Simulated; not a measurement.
# λ, α²F and ρ(T) of Ac (Fm-3m)

How good a conductor is Ac (Fm-3m) when only phonons scatter, and how much computing does the answer need?

Method: DFT PBEsol, scalar-relativistic, plane waves, PAW.

Report form: the programs' logs are mostly left out.

## Step 1: The starting structure

Symmetry: Fm-3m, No. 225, cubic system. The conventional cell has a = 5.311 Å, b = 5.311 Å, c = 5.311 Å, α = 90.00°, β = 90.00°, γ = 90.00°. Nearest to Ac lie 12 Ac at 3.76 Å.

## Step 2: Single point at the fixed cell

The cubic cell is held at the measured volume, so this step is a single point, with the mesh and smearing of its input.

Contents of input.yaml:

```yaml
crystal:
  lattice:
    - [0.0, 2.6555, 2.6555]
    - [2.6555, 0.0, 2.6555]
    - [2.6555, 2.6555, 0.0]
  atoms:
    - { symbol: Ac, position: [0.0, 0.0, 0.0] }
kpoints:
  mp_grid: { grid: [10, 10, 10] }
hamiltonian:
  xc: pbesol
scf:
  occupations: { method: gaussian, width: 0.1 }
output:
  forces: true
  stress: true
  eigenvalues: true
  write_density: true
  write_potential: true
  elf: true
  volumetric_format: npy
```

Command:

```bash
$ dft run input.yaml --threads 4 --pin off --max-ram 8192MiB --backend cpu --events-out ev --progress --plain --runs-dir out
```

It took 1.3 s on 4 threads of Arm Neoverse V1, shared host; peak memory 0.4 GiB.

This step gave:

| Item | Value |
| --- | --- |
| pressure | 4.001 GPa |
| volume per atom | 37.45 Å³ |
| metallic on mesh | yes |
| gap on the k-mesh | 0 eV |

Electrostatic potential energy in the ac plane of the conventional cell at fractional y = 0.000, with atoms of Ac within 0.2 Å of it. With pseudopotentials it is smooth inside the atoms' cores, unlike the true potential.

Ten even steps from '0' (-115 eV) to '9' (19 eV), each cell a mean:
```
605899999999713
147999999999862
789999999999988
999999989999999
999998766899999
999987110489999
999984196079999
999985063179999
999997412689999
999999878899999
899999999999999
678999999999986
017899999999840
915899999999706
```
Columns run along a (5.3 Å; values clipped at the 3rd and 97th percentile), rows up along c (5.3 Å), edges of the conventional cell, whose origin can differ from the input's. Atoms in or near the plane, at fractional coordinates: Ac at (0.00, 0.00), Ac at (0.50, 0.50).

Valence density in the ac plane of the conventional cell at fractional y = 0.000, with atoms of Ac within 0.2 Å of it. It is the smooth field of the valence electrons, not physical close to the nuclei.

Ten steps, logarithmic in the rise over the least value, from '0' (0 e/Å³) to '9' (19 e/Å³), each cell a mean:
```
874200000001368
653100000001246
321000000000123
100000121100001
000012444310000
000024687531000
000025898631000
000024788631000
000013566420000
000001233210000
210000011000011
432100000000134
764200000001357
985200000001368
```
Columns run along a (5.3 Å), rows up along c (5.3 Å), edges of the conventional cell, whose origin can differ from the input's. Atoms in or near the plane, at fractional coordinates: Ac at (0.00, 0.00), Ac at (0.50, 0.50).

ELF in the ac plane of the conventional cell at fractional y = 0.000, with atoms of Ac within 0.2 Å of it. It is the smooth field of the valence electrons, not physical close to the nuclei.

Ten even steps from '_' (0.02) to '@' (0.64), each cell a mean:
```
..++@@##--==**%%##++--++@@%%::
##@@@@++::--++++++==----##@@%%
@@%%++--::::------::::::==##@@
==--::::::--++****==::::::--==
------::==##@@@@@@%%++--::----
**++----**@@%%==++@@%%==--++**
%%##==--%%@@--__..##@@++--++%%
%%**==--##@@++..::%%@@++--++##
++==--::++@@@@##%%@@##----==++
----::::--++%%@@@@##==::::::--
**++--::::::--====--::::::==**
@@@@##==::----------::::++@@@@
==##@@**----++****++--==%%@@++
__--@@##--==##%%%%++--++@@##__
```
Columns run along a (5.3 Å), rows up along c (5.3 Å), edges of the conventional cell, whose origin can differ from the input's. Atoms in or near the plane, at fractional coordinates: Ac at (0.00, 0.00), Ac at (0.50, 0.50).

## Step 3: Single point at the fixed cell

input.yaml, the sections that differ from step 2:

```yaml
scf:
  occupations: { method: methfessel_paxton, width: 0.2 }
output:
  forces: true
  stress: true
  eigenvalues: true
# crystal, kpoints, hamiltonian: as in step 2
```

It took 1.4 s on 4 threads; peak memory 0.4 GiB; 3.6 s of CPU time.

This step gave:

* pressure: 3.970 GPa

At 4.0 GPa the cell is away from the equilibrium volume of this level: left free, it would expand.

## Step 4: Phonons by linear response: q 2×2×2, k 6×6×6

Couplings are defined for a stable lattice alone, so phonons come first.

input.yaml, the sections that differ from step 3:

```yaml
kpoints:
  mp_grid: { grid: [6, 6, 6] }
output:
  eigenvalues: true
phonons:
  method: dfpt
  qmesh: [2, 2, 2]
  temperatures: { t_max: 400, t_step: 50 }
  qpath:
    path:
      - [[0.0, 0.0, 0.0], [0.5, 0.0, 0.5], [0.625, 0.25, 0.625]]
      - [[0.375, 0.375, 0.75], [0.0, 0.0, 0.0], [0.5, 0.5, 0.5], [0.5, 0.25, 0.75], [0.5, 0.0, 0.5]]
    npoints: 10
  masses: [{ species: Ac, mass: 227.028 }]
# crystal, hamiltonian, scf: as in step 3
```

Run time: 7.7 s. Hardware: 4 threads; peak memory 0.66 GiB; 28 s of CPU time.

Numbers from this step:

* zero point energy: 0.01144 eV/cell
* share of imaginary modes in the plain interpolation between solved wavevectors: 0
* highest frequency, solved or plainly interpolated: 85.8 cm⁻¹
* Debye temperature (second moment): 118 K

Solved on the 2×2×2 mesh alone; all other wavevectors are interpolated. The phonon branches at the labelled points (cm⁻¹):

```
    point  branch 1  branch 2  branch 3
        Γ         0         0         0
  halfway        50        50        54
        X        81        81        86
  halfway        79        80        84
        U        72        79        79
jump to K        72        79        79
  halfway        38        48        57
        Γ         0         0         0
  halfway        31        31        50
        L        44        44        71
  halfway        60        64        76
        W        76        79        79
  halfway        78        79        83
        X        81        81        86
```

Lowest modes at the softest wavevector of the mesh. Modes at q = (0.500, 0.000, 0.000):

```
mode  frequency (cm⁻¹)
   1              43.8
   2              43.8
   3              70.6
```

Displacements in mode 1 (43.8 cm⁻¹), the largest set to 1, in the home cell:
```
Ac1  0.00 -1.00  1.00
```

Displacements in mode 3 (70.6 cm⁻¹), the largest set to 1, in the home cell:
```
Ac1 -1.00  1.00  1.00
```

Among the solved wavevectors the lowest mode, translations apart, is 43.8 cm⁻¹, so these are real on this k mesh.

## Step 5: Resistivity: q 2×2×2, k 6×6×6, scattering 8×8×8

A first run on coarse meshes.

Changes to input.yaml since step 4:

```diff
@@ -24,2 +24,7 @@
     npoints: 10
+  electrical_resistivity:
+    mesh: [8, 8, 8]
+    temperatures: [20.0, 50.0, 77.0, 100.0, 150.0, 200.0, 300.0, 400.0]
+  superconductivity: { mesh: [8, 8, 8], eliashberg_equations: false }
+  electron_occupations: "off"
   masses: [{ species: Ac, mass: 227.028 }]
```

Run time: 14 s. Hardware: 4 threads; peak memory 0.66 GiB.

This step gave:

* resistivity at 300 K: 29.12 μΩ cm
* coupling constant λ: 1.088
* density of states at the Fermi level: 0.85 states/eV a spin and cell
* log mean phonon energy ħω_log: 7.327 meV
* transport coupling constant λ_tr: 1.041, 1.041, 1.041 (xx, yy, zz)
* Drude plasma energy: 6.531, 6.531, 6.531 eV (xx, yy, zz)
* resistivity times mean free path: 7.157, 7.157, 7.157 × 10⁻¹⁶ Ω m² (xx, yy, zz)
* second-moment phonon energy ħω₂: 7.834 meV
* coupling λ by branch: 0.364, 0.369, 0.355 (branches by rank of frequency)

Some points of the scattering mesh along the symmetry lines, up to three branches each (those of largest λ), at most 39 rows; the frequencies are those of the scattering step, which can differ from the solved and plainly interpolated ones; single rows converge slowly. Mode couplings:

```
   q1     q2     q3  branch  ħω (meV)    λ_q  half width (meV)
0.125      0  0.125       1      3.02  0.258            0.0063
0.125      0  0.125       2      3.02  0.258            0.0063
0.125      0  0.125       3      3.32  0.459            0.0135
 0.25      0   0.25       1      6.25  0.163             0.017
 0.25      0   0.25       2      6.25  0.163             0.017
 0.25      0   0.25       3      6.74  0.512            0.0622
0.375      0  0.375       1      8.94  0.197            0.0421
0.375      0  0.375       2      8.94  0.197            0.0421
0.375      0  0.375       3      9.54  0.394            0.0958
  0.5      0    0.5       1     10.01  0.362            0.0969
  0.5      0    0.5       2     10.01  0.362            0.0969
  0.5      0    0.5       3     10.63  0.175            0.0527
0.625   0.25  0.625       1      8.99  0.378            0.0814
0.625   0.25  0.625       2      9.82  0.252            0.0649
0.625   0.25  0.625       3      9.82    0.6             0.154
0.375  0.375   0.75       1      8.99  0.378            0.0814
0.375  0.375   0.75       2      9.82  0.252            0.0649
0.375  0.375   0.75       3      9.82    0.6             0.154
 0.25   0.25    0.5       1      6.37  0.284            0.0307
 0.25   0.25    0.5       2       7.5  0.291            0.0438
 0.25   0.25    0.5       3      8.48  0.447            0.0859
0.125  0.125   0.25       1      3.15  0.393            0.0104
0.125  0.125   0.25       2      4.05  0.292            0.0128
0.125  0.125   0.25       3      5.06  0.285            0.0194
0.125  0.125  0.125       1      2.08  0.392           0.00452
0.125  0.125  0.125       2      2.08  0.392           0.00452
0.125  0.125  0.125       3      3.35   0.33           0.00987
 0.25   0.25   0.25       1      3.84  0.324            0.0128
 0.25   0.25   0.25       2      3.84  0.324            0.0128
 0.25   0.25   0.25       3      6.19   0.25            0.0255
0.375  0.375  0.375       1      5.02  0.536             0.036
0.375  0.375  0.375       2      5.02  0.536             0.036
0.375  0.375  0.375       3      8.08   0.35             0.061
  0.5    0.5    0.5       1      5.43   1.08            0.0853
  0.5    0.5    0.5       2      5.43   1.08            0.0853
  0.5    0.5    0.5       3      8.75   0.38            0.0777
  0.5  0.375  0.625       1      7.49  0.482            0.0722
  0.5  0.375  0.625       2      7.91   0.51            0.0852
  0.5  0.375  0.625       3      9.45  0.403            0.0961
```

By its own test the run is not converged in the mesh. λ = 1.09 and 29.1 μΩ cm at 300 K. The run's own test puts 67 % between its two finest meshes on the component of the resistivity at 300 K that moves most, so it is not converged.

## Step 6: Resistivity: q 2×2×2, k 8×8×8, scattering 12×12×12

The next rung changes the k mesh of the density and its response; the scattering mesh, which samples the Fermi surface.

input.yaml, the sections that differ from step 5:

```yaml
kpoints:
  mp_grid: { grid: [8, 8, 8] }
phonons:
  method: dfpt
  qmesh: [2, 2, 2]
  temperatures: { t_max: 400, t_step: 50 }
  qpath:
    path:
      - [[0.0, 0.0, 0.0], [0.5, 0.0, 0.5], [0.625, 0.25, 0.625]]
      - [[0.375, 0.375, 0.75], [0.0, 0.0, 0.0], [0.5, 0.5, 0.5], [0.5, 0.25, 0.75], [0.5, 0.0, 0.5]]
    npoints: 10
  electrical_resistivity:
    mesh: [12, 12, 12]
    temperatures: [20.0, 50.0, 77.0, 100.0, 150.0, 200.0, 300.0, 400.0]
  superconductivity: { mesh: [12, 12, 12], eliashberg_equations: false }
  masses: [{ species: Ac, mass: 227.028 }]
# crystal, hamiltonian, scf, output: as in step 5
```

Wall time 16 s (4 threads); peak memory 0.82 GiB.

The run ended with an error.

The program's message: “electrical resistivity: the mode of lowest frequency at the wavevector [0.0000, 0.0000, -0.5000] is imaginary, -29.19 cm⁻¹ (written negative): the force constants describe an unstable lattice; relax t …”

The run stops because a mode is imaginary on the scattering mesh, where no scattering rate is defined; denser k meshes, other smearings and, between solved wavevectors, finer q meshes show whether the instability is real.

## Step 7: Resistivity: Fermi–Dirac smearing of 0.25 eV

A wider smearing, here an electronic temperature near 2,900 K, can hold a lattice whose soft mode comes from sharp features of the Fermi surface; what follows then describes hot electrons.

Changes to input.yaml since step 6:

```diff
@@ -12,3 +12,3 @@
 scf:
-  occupations: { method: methfessel_paxton, width: 0.2 }
+  occupations: { method: fermi_dirac, width: 0.25 }
 output:
```

It took 27 s on 4 threads; peak memory 0.86 GiB.

This step gave:

```
zero point energy                                 : 0.01119 eV/cell
highest frequency, solved or plainly interpolated : 99.51 cm⁻¹
resistivity at 300 K                              : 35.84 μΩ cm
coupling constant λ                               : 1.383
density of states at the Fermi level              : 0.8965 states/eV a spin and cell
log mean phonon energy ħω_log                     : 6.522 meV
transport coupling constant λ_tr                  : 1.303, 1.303, 1.303 (xx, yy, zz)
Drude plasma energy                               : 6.564, 6.564, 6.564 eV (xx, yy, zz)
resistivity times mean free path                  : 6.968, 6.968, 6.968 × 10⁻¹⁶ Ω m² (xx, yy, zz)
second-moment phonon energy ħω₂                   : 7.381 meV
coupling λ by branch                              : 0.596, 0.476, 0.311 (branches by rank of frequency)
```

Resistivity, by row:

```
T (K)  ρ_xx (μΩ cm)    ρ_yy    ρ_zz  ρ by Ziman's lowest order, mean  ρ by relaxation times, mean  within 2 % of the coarser mesh
   20        0.6804  0.6804  0.6804                           0.8721                       0.6929                              no
   50         4.722   4.722   4.722                            4.893                        4.982                              no
   77         8.393   8.393   8.393                            8.512                        8.907                              no
  100         11.37   11.37   11.37                            11.48                        12.09                              no
  150         17.64   17.64   17.64                            17.77                        18.77                              no
  200         23.77   23.77   23.77                            23.94                         25.3                              no
  300         35.84   35.84   35.84                             36.1                        38.17                              no
  400         47.72   47.72   47.72                            48.11                        50.84                              no
```

By its own test the run is not converged in the mesh. λ = 1.38 and 35.8 μΩ cm at 300 K, against 1.09 and 29.1 in the run with q 2×2×2, k 6×6×6, scattering 8×8×8 (+27.1 % and +23.1 %). N(E_F) moves by +5.5 % and the coupling-weighted phonon energy by -5.8 %; λ goes as N/ω², which would give +18.8 % if the matrix elements stayed. The run's own test puts 32 % between its two finest meshes on the component of the resistivity at 300 K that moves most. By the run's own test λ moves by 23 % between its two finest scattering meshes. A wide smearing, an electronic temperature of thousands of kelvin, holds the lattice stable and may only mask the instability.

## Step 8: Resistivity, another input

A variant of the input.

input.yaml, the sections that differ from step 7:

```yaml
kpoints:
  mp_grid: { grid: [6, 6, 6] }
scf:
  occupations: { method: methfessel_paxton, width: 0.2 }
  max_iter: 60
phonons:
  method: dfpt
  qmesh: [2, 2, 2]
  temperatures: { t_max: 400, t_step: 50 }
  qpath:
    path:
      - [[0.0, 0.0, 0.0], [0.5, 0.0, 0.5], [0.625, 0.25, 0.625]]
      - [[0.375, 0.375, 0.75], [0.0, 0.0, 0.0], [0.5, 0.5, 0.5], [0.5, 0.25, 0.75], [0.5, 0.0, 0.5]]
    npoints: 10
  electrical_resistivity: { mesh: [8, 8, 8], temperatures: [0.0, 300.0] }
  electron_occupations: "off"
  masses: [{ species: Ac, mass: 227.028 }]
# crystal, hamiltonian, output: as in step 7
```

Elapsed: 0.01 s, on 4 threads; peak memory 0.13 GiB.

The input was rejected at the start.

The program's message: “Error: invalid value for `phonons.electrical_resistivity.temperatures`: every temperature must be finite and > 0; got 0 K”

The change that led to it: T = [0, 300].

(Continued in part 2 of 2.)

[Logs are printed without paths, hosts, clocks, repeated set-up lines and the standing remarks that a program may print on its own settings, such as how far it seeks lower states.]

[Hosts, paths, dates, database ids (printed as entryN), source tags and the programs' standing remarks are cut or masked in the printed files.]
